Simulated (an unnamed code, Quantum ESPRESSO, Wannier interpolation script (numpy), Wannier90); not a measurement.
# 2H NiF2 monolayer in the unnamed code and in Quantum ESPRESSO with Wannier90, part 2 of 2

The same cell of 2H NiF2 monolayer goes through two programs. Which numbers are robust?

unnamed code, and Quantum ESPRESSO with Wannier90; PBE, plane waves, spinors with spin–orbit coupling; Wannier interpolation.

So far. Step 7 (Sums over the zone): On the meshes from coarse to fine the spin Hall component z:xy at 100 K reads 0.017, 0.016 and 0.016 (hbar/e) e²/h. The value is small.

### Step 8. The state with spin–orbit coupling, Quantum ESPRESSO

Level of this step: PBE plane-wave DFT on spinors with spin-orbit coupling, PseudoDojo norm-conserving fully relativistic potentials (Quantum ESPRESSO).

The second program starts from the same cell and the same pattern of moments (typed as fractions of the valence charge, somewhat larger).

Starting order: parallel moments, majority spin along (0.00, 0.00, 1.00).

Contents of scf.in:

```
&control
  calculation = 'scf', prefix = 'w', outdir = './tmp', pseudo_dir = './pseudo'
/
&system
  ibrav = 0, nat = 3, ntyp = 2
  ecutwfc = 83
  occupations = 'smearing', smearing = 'fd', degauss = 0.003675
  nbnd = 39
  noncolin = .true., lspinorb = .true.
  starting_magnetization(1) = 0.167, angle1(1) = 0.0000, angle2(1) = 0.0000
/
&electrons
  conv_thr = 1e-09, mixing_beta = 0.1, mixing_mode = 'TF', electron_maxstep = 100
/
CELL_PARAMETERS angstrom
 2.90356412 -0.00000000 0.00000000
 -1.45178206 2.51456029 0.00000000
 0.00000000 0.00000000 15.34000000
ATOMIC_SPECIES
 Ni 1.0 Ni.upf
 F 1.0 F.upf
ATOMIC_POSITIONS crystal
 Ni 0.00000000 -0.00000000 0.50000000
 F 0.33333333 0.66666667 0.57949170
 F 0.33333333 0.66666667 0.42050830
K_POINTS automatic
 8 8 1 0 0 0
```

On the command line:

```sh
$ OMP_NUM_THREADS=1 mpirun -n 4 pw.x -nk 4 -in scf.in > scf.out
```

What it wrote:

```text
[excerpt: banner, timings and solver notes left out]
Program PWSCF v.7.5 starts
     bravais-lattice index     =            0
     lattice parameter (alat)  =       5.4869  a.u.
     unit-cell volume          =     755.8149 (a.u.)^3
     number of atoms/cell      =            3
     number of atomic types    =            2
     number of electrons       =        32.00
     number of Kohn-Sham states=           39
[...]
Called by *egterg:
     Called by h_psi:
     General routines
     Parallel routines
=------------------------------------------------------------------------------=
   JOB DONE.
=------------------------------------------------------------------------------=
=------------------------------------------------------------------------------=
   JOB DONE.
=------------------------------------------------------------------------------=
[key lines of the parts left out:]
total magnetization       =    -0.00     0.00     1.99 Bohr mag/cell
!    total energy              =    -434.08882291 Ry
the Fermi energy is    -3.1198 ev
convergence has been achieved in  45 iterations
```

Hardware: 4 MPI ranks of Arm Neoverse V2, shared host.

This step gave:

| Property | Result |
| --- | --- |
| Fermi energy | -3.120 eV |
| magnetization | 0, 0, 1.99 μB |
| absolute magnetization | 2.05 μB |

The run ends ferromagnetic, in the typed pattern.

### Step 9. Non-self-consistent run

This interface needs every point of a uniform mesh, without symmetry, and many empty states for the outer window.

Contents of nscf.in:

```
&control
  calculation = 'nscf', prefix = 'w', outdir = './tmp', pseudo_dir = './pseudo', verbosity = 'low'
/
&system
  ibrav = 0, nat = 3, ntyp = 2
  ecutwfc = 83
  occupations = 'smearing', smearing = 'fd', degauss = 0.003675
  nbnd = 102
  noncolin = .true., lspinorb = .true.
  starting_magnetization(1) = 0.167, angle1(1) = 0.0000, angle2(1) = 0.0000
  nosym = .true., noinv = .true.
/
&electrons
  conv_thr = 1e-09, mixing_beta = 0.1, mixing_mode = 'TF', electron_maxstep = 100, diago_full_acc = .true.
/
CELL_PARAMETERS angstrom
 2.90356412 -0.00000000 0.00000000
 -1.45178206 2.51456029 0.00000000
 0.00000000 0.00000000 15.34000000
ATOMIC_SPECIES
 Ni 1.0 Ni.upf
 F 1.0 F.upf
ATOMIC_POSITIONS crystal
 Ni 0.00000000 -0.00000000 0.50000000
 F 0.33333333 0.66666667 0.57949170
 F 0.33333333 0.66666667 0.42050830
K_POINTS crystal
25
 0.0000000000 0.0000000000 0.0000000000 0.04000000
 0.0000000000 0.2000000000 0.0000000000 0.04000000
 0.0000000000 0.4000000000 0.0000000000 0.04000000
 ... (the rest of the uniform mesh)
```

On the command line:

```sh
$ OMP_NUM_THREADS=1 mpirun -n 4 pw.x -nk 4 -in nscf.in > nscf.out
```

What it wrote:

```text
[excerpt: banner, timings and solver notes left out]
[banner, memory and clock lines left out]
     bravais-lattice index     =            0
     lattice parameter (alat)  =       5.4869  a.u.
     unit-cell volume          =     755.8149 (a.u.)^3
     number of atoms/cell      =            3
     number of atomic types    =            2
     number of electrons       =        32.00
     number of Kohn-Sham states=          102
     kinetic-energy cutoff     =      83.0000  Ry
     charge density cutoff     =     332.0000  Ry
[...]
16.9165  16.9726  16.9747  16.9786  17.6539  17.6745  18.7184  18.7488
    19.0229  19.0803  19.2267  19.2581  19.3673  19.4332  20.4437  20.5156
    20.7796  20.8328  22.2569  22.3252  22.3987  22.5814  22.8877  22.9536
    23.3703  23.4371  24.1812  24.3815  25.5332  25.6058  25.8521  25.8975
    27.1297  27.1943  27.6036  27.6599  28.7184  28.7726
     the Fermi energy is    -3.1170 ev
     (compare with:    -3.1198 eV, computed in scf)
     XML data file, pseudopotentials, collected wavefunctions
```

Hardware: 4 MPI ranks.

### Step 10. The interface to Wannier90

Overlaps between neighbouring points give spreads and the position operator; the spin matrices serve the spin current.

Contents of pw2wan.in:

```
&inputpp
  outdir = './tmp', prefix = 'w', seedname = 'w'
  write_mmn = .true., write_amn = .true., write_spn = .true., spn_formatted = .true.
/
```

On the command line:

```sh
$ OMP_NUM_THREADS=1 mpirun -n 4 pw2wannier90.x -in pw2wan.in > pw2wannier90.out
```

What it wrote:

```text
[excerpt: banner, timings and solver notes left out]
[banner, memory and clock lines left out]
     Reading nscf_save data
     ./tmp/w.save/
     IMPORTANT: XC functional enforced from input :
     Exchange-correlation= PBE
                           (   1   4   3   4   0   0   0)
     Any further DFT definition will be discarded
     Please, verify this is what you really want
     Reading collected, re-writing distributed wavefunctions
      Spin CASE ( non-collinear )
  Wannier mode is: standalone
  -----------------
  *** Reading nnkp
  -----------------
[...]
0.000000    0.000000    2.641581  2  1  1    1.000000
[... cut ...]
  *** Compute  A projections
  Number of local k points =       25
  AMN calculated
  ---------------
  *** Compute  M
  ---------------
  Number of local k points =       25
  MMN calculated
  ------------------
  *** Compute  Spin
  ------------------
  Number of local k points =       25
  SPIN calculated
  *** Orbital terms are not computed
  *** SHC terms are not computed
  ----------------
  *** Write bands
  ----------------
  *** Plot info is not printed
  *** Parity info is not printed
  ------------
  *** Stop pp
  ------------
     Internal routines:
     Internal routines:
```

### Step 11. Wannier90

The subspace is chosen for smoothness across the zone with the frozen states kept; with no localisation steps the functions are the projections of the trial orbitals on that subspace.

Contents of w.win:

```
num_wann = 28
num_bands = 94
exclude_bands = 1-8
dis_win_max = 25.9
dis_froz_max = -0.62
dis_num_iter = 100
dis_conv_tol = 1e-7
dis_mix_ratio = 0.8
num_iter = 0
conv_tol = 1e-6
conv_window = 4
num_print_cycles = 50
guiding_centres = true
spinors = true
spn_formatted = true
write_u_matrices = true
begin projections
f=0.000000,-0.000000,0.500000:s;d
f=0.333333,0.666667,0.579492:s;p
f=0.333333,0.666667,0.420508:s;p
end projections
begin unit_cell_cart
ang
 2.90356412 -0.00000000 0.00000000
 -1.45178206 2.51456029 0.00000000
 0.00000000 0.00000000 15.34000000
end unit_cell_cart
begin atoms_frac
Ni 0.00000000 -0.00000000 0.50000000
F 0.33333333 0.66666667 0.57949170
F 0.33333333 0.66666667 0.42050830
end atoms_frac
mp_grid = 5 5 1
begin kpoints
 0.0000000000 0.0000000000 0.0000000000
 0.0000000000 0.2000000000 0.0000000000
 0.0000000000 0.4000000000 0.0000000000
 ... (the rest of the uniform mesh)
end kpoints
```

On the command line:

```sh
$ OMP_NUM_THREADS=1 mpirun -n 4 wannier90.x w > wannier90.out
```

What it wrote:

```text
[excerpt: banners, tables of k-points and intermediate centres left out]
                                    SYSTEM
                                    ------
                              Lattice Vectors (Ang)
                    a_1     2.903564  -0.000000   0.000000
                    a_2    -1.451782   2.514560   0.000000
                    a_3     0.000000   0.000000  15.340000
                   Unit Cell Volume:     112.00021  (Ang^3)
                        Reciprocal-Space Vectors (Ang^-1)
                    b_1     2.163956   1.249361  -0.000000
[...]
 All done: wannier90 exiting
```

Numbers from this step:

| Quantity | Value |
| --- | --- |
| gauge-invariant spread | 12.25 Å² |
| diagonal spread | 0.003435 Å² |
| off-diagonal spread | 3.753 Å² |
| total spread | 16.00 Å² |

Interpolated by postw90 (geninterp) along a path through the zone, the model misses the run's bands near the Fermi energy by 1.6 meV r.m.s. (5.1 meV at most).

### Step 12. Interpolation on dense meshes

The same sums are made on Wannier90's model.

A script takes Wannier90's subspace and gauge as they are, with no iterations of its own, and reads the exact spin matrices. Pairs of states closer than 0.02 eV are damped in the spin and orbital sums (the key broadening serves the optics alone). Meshes are rounded to multiples of the Wannier mesh, and the results are averaged over the point group, which imposes its zeros and equalities. The cell holds 15.3 Å along the normal, vacuum included. Logs give S/cm of that cell; tables and results give the sheet's conductance, and components with a current or field along the normal have no meaning. The axis is that of the majority spin, which the programs print as a positive magnetization.

Contents of berry.in:

```
seed = w
model = wannier90
reduce_mesh = true
fermi_energy = -3.11979
temperature = 100
threads = 4
electrons = 24
moments = 0.000 0.000 1.619  0.000 -0.000 0.163  -0.000 0.000 0.163
meshes = 65 65 1  140 140 1  210 210 1
outer_window = -26.87 25.9
frozen_window = -26.87 -0.62
broadening = 0.1
plane = -0.5 -0.5 -0.0  1 0 0  0 1 0
plane_points = 61
node_window = 0.2
node_mesh = 14
```

On the command line:

```sh
$ python berry.py berry.in
```

What it wrote:

```text
Wannier interpolation of Berry-phase quantities

 bands 94, functions 28, k-points 25 (5 5 1), neighbours 8
 states in the outer window: 68 to 93; frozen: 26 to 27
 subspace: Omega_I = 12.2457 A^2 [...]; least singular value of the projections 3.67e-01; [...]; share on the trial orbitals 0.9664
 total spread 16.0018 A^2
   n      centre (A)                     spread (A^2)
   1    0.0000    0.0000    7.6700     1.6981
   2    0.0000    0.0000    7.6700     1.6561
   3    0.0000    0.0000    7.6700     0.4230
   4    0.0000    0.0000    7.6700     0.4396
   5    0.0000    0.0003    7.6700     0.3950
   6    0.0000    0.0023    7.6700     0.4234
[...]
sums are averaged over 12 operations of the point group (6 with time reversal)
 Fermi level of the model for 24 electrons at 100 K: -3.0960 eV (+24 meV from the typed one)
 model ready after 1 s

 anomalous Hall conductivity at the Fermi level (S/cm)
   mesh            T = 0: yz          zx          xy    |  T: yz          zx          xy       seconds   points summed
   65   65    1          0.0         0.0         4.2  |         0.0         0.0        14.4       1.4      4225
  140  140    1          0.0         0.0         4.1  |         0.0         0.0        14.5       1.2      3625
  210  210    1          0.0         0.0         4.1  |         0.0         0.0        14.4       2.6      7900
 mesh 65 65 1: spin Hall z:xy x:yz y:zx       4.5      -2.1      -1.1; orbital      46.4    -104.4       6.2; Nernst   0.000   0.000  -0.274
 mesh 140 140 1: spin Hall z:xy x:yz y:zx       4.5      -2.1      -1.1; orbital      46.3    -104.5       6.1; Nernst   0.000   0.000  -0.274
 mesh 210 210 1: spin Hall z:xy x:yz y:zx       4.5      -2.1      -1.1; orbital      46.5    -104.4       6.2; Nernst   0.000   0.000  -0.274
 largest part removed by the averaging on the shifted mesh 65 65 1 (noise of model and mesh): ahc 0, shc 0, ohc 0

 at the Fermi level, T = 100 K: states below 24.000, density of states 3.239 /eV a cell
 anomalous Nernst conductivity yz zx xy (A/(m K)):     0.000     0.000    -0.274
 plasma energies xx yy zz (eV):    0.575    0.575    0.000
 spin moment of the model (muB):    0.000    0.000    1.990
 orbital moment about the atoms (muB):   0.0000   0.0000   0.1724
 spin Hall conductivity ((hbar/e) S/cm); rows current, columns field
   x         0.0        0.0        0.0
             0.0        0.0       -2.1
             0.0        1.1        0.0
   y         0.0        0.0        2.1
             0.0        0.0        0.0
            -1.1        0.0        0.0
   z         0.0        4.5        0.0
            -4.5        0.0        0.0
             0.0        0.0        0.0
 orbital (atom-centred) Hall conductivity ((hbar/e) S/cm); rows current, columns field
   x         0.0        0.0        0.0
             0.0        0.0     -104.4
             0.0       -6.2        0.0
   y         0.0        0.0      104.4
             0.0        0.0        0.0
             6.2        0.0        0.0
   z         0.0       46.5        0.0
           -46.5        0.0        0.0
             0.0        0.0        0.0
[...]
curvature map on 61 x 61 points: largest |Omega| x y z (A^2)        0.0        0.0        2.2

 touching points of neighbouring bands within 0.2 eV: 0 found (0 s; the search isn't exhaustive)
    k (fractional)              lower band  E-EF (eV)  Chern number

 done after 8 s
```

It took 8.3 s on 4 threads; peak memory 0.2 GiB; 25 s of CPU time.

Counting electrons on the dense mesh moves the Fermi energy by +24 meV from the typed one; the mesh and smearing of the self-consistent run and the miss of the model all enter. All sums of the script use the moved value.

The model follows the run's bands within 1.5 eV of the Fermi energy to 1.6 meV r.m.s. and 5.1 meV at worst, inside the 50 and 400 meV that were set as limits.

On the meshes from coarse to fine the Hall conductance at 100 K reads 0.057, 0.057 and 0.057 e²/h. The value is small.

On the meshes from coarse to fine the spin Hall component z:xy at 100 K reads 0.018, 0.018 and 0.018 (hbar/e) e²/h. The value is small.

### Step 13. The two chains compared

Potentials: norm-conserving in the unnamed code, norm-conserving in Quantum ESPRESSO (the same PseudoDojo files). Cutoffs 1070 and 1129.3 eV, self-consistent meshes 8×8×1 and 8×8×1, smearing 0.05 and 0.05 eV.

```csv
quantity,unnamed code,Quantum ESPRESSO
"Hall conductivity, xy (e²/h)",0.054,0.057
"Nernst conductivity, xy (nA/K)",-0.416,-0.42
spin Hall conductivity ((hbar/e) e²/h),0.016,0.018
"miss along the path near the Fermi energy, r.m.s. (eV)",0.002178,0.0016
```

The runs together. The anomalous Hall conductivity by shift of the Fermi energy, zero at the neutral filling:

```csv
shift of the Fermi energy (eV),unnamed code (e²/h),Quantum ESPRESSO (e²/h)
-1.50,-0.396,-0.367
-1.40,0.002,0.006
-1.30,-0.135,-0.105
-1.20,-0.3,-0.306
-1.10,-0.219,-0.238
-1.00,-0.127,-0.135
-0.90,-0.078,-0.082
-0.80,-0.044,-0.047
-0.65,-0.014,-0.016
-0.55,-0.034,-0.034
-0.45,-0.197,-0.169
-0.35,-0.862,-0.892
-0.25,-0.011,-0.025
-0.15,0.056,0.057
-0.05,0.046,0.048
0.00,0.054,0.057
0.05,0.757,0.761
0.15,0.616,0.627
0.25,0.253,0.257
0.35,0.086,0.09
0.45,0.021,0.025
0.55,-0.01,-0.006
0.65,0.015,0.015
0.80,0,0
0.90,0,0
1.00,0,0
1.10,0,0
1.20,0,0
1.30,0,0
1.40,0,0
1.50,0,0
```

### Step 14. Summary of results

```
Hall conductivity, xy, unnamed           : 0.054 e²/h
Hall conductivity, xy, Quantum ESPRESSO  : 0.057 e²/h
spin Hall conductivity, unnamed          : 0.016 (hbar/e) e²/h
spin Hall conductivity, Quantum ESPRESSO : 0.018 (hbar/e) e²/h
```

In words: The Hall conductivities, 0.054 and 0.057, differ by 5.3 % of the larger. At the Fermi energy the spin Hall values are small in both programs, 0.016 and 0.018. A shift of the Fermi energy by ±0.1 eV moves the largest component of the unnamed-code model between 0.046 and 0.917 e²/h, so doping, disorder or another functional can change it much. Over the scan the two curves (xy) lie furthest apart at a shift of -0.40 eV (-0.659 against -0.48), which is 19 % of the larger curve's peak; it is a single point of the scan and may be an artefact of the mesh. Both models are summed by one script on like meshes, so this tests the states and the Wannier functions, not the sum. The spin operators differ too: projected for the unnamed code, exact for Quantum ESPRESSO. The self-consistent runs give net moments of 1.99 and 1.99 μB a cell. In the results only the spin Hall component with the spin along the moments is given; where spin–orbit splittings are small, it also hangs on the damping of close pairs (0.02 eV here). Only the intrinsic part is computed; wherever there are carriers, scattering adds side-jump and skew parts of either sign. The typed magnetic state was kept; it was not shown to be the lowest, and a real sample may order otherwise. Without a Hubbard U, semilocal functionals describe the d shells of such compounds poorly.

[Logs and program files are shortened in this print: banners, set-up blocks, solver, clock and traceback lines can be left out without a mark of their own.]

[Logs are printed without paths, hosts, clocks, repeated set-up lines and the standing remarks that a program may print on its own settings, such as how far it seeks lower states.]

[Hosts, paths, dates, database ids (printed as entryN), source tags and the programs' standing remarks are cut or masked in the printed files.]

[Where a cell is said to come from a database of computed structures, the database is the Materials Project.]

[Lattice constants of own cells that a recipe calls measured were typed without a cited source.]
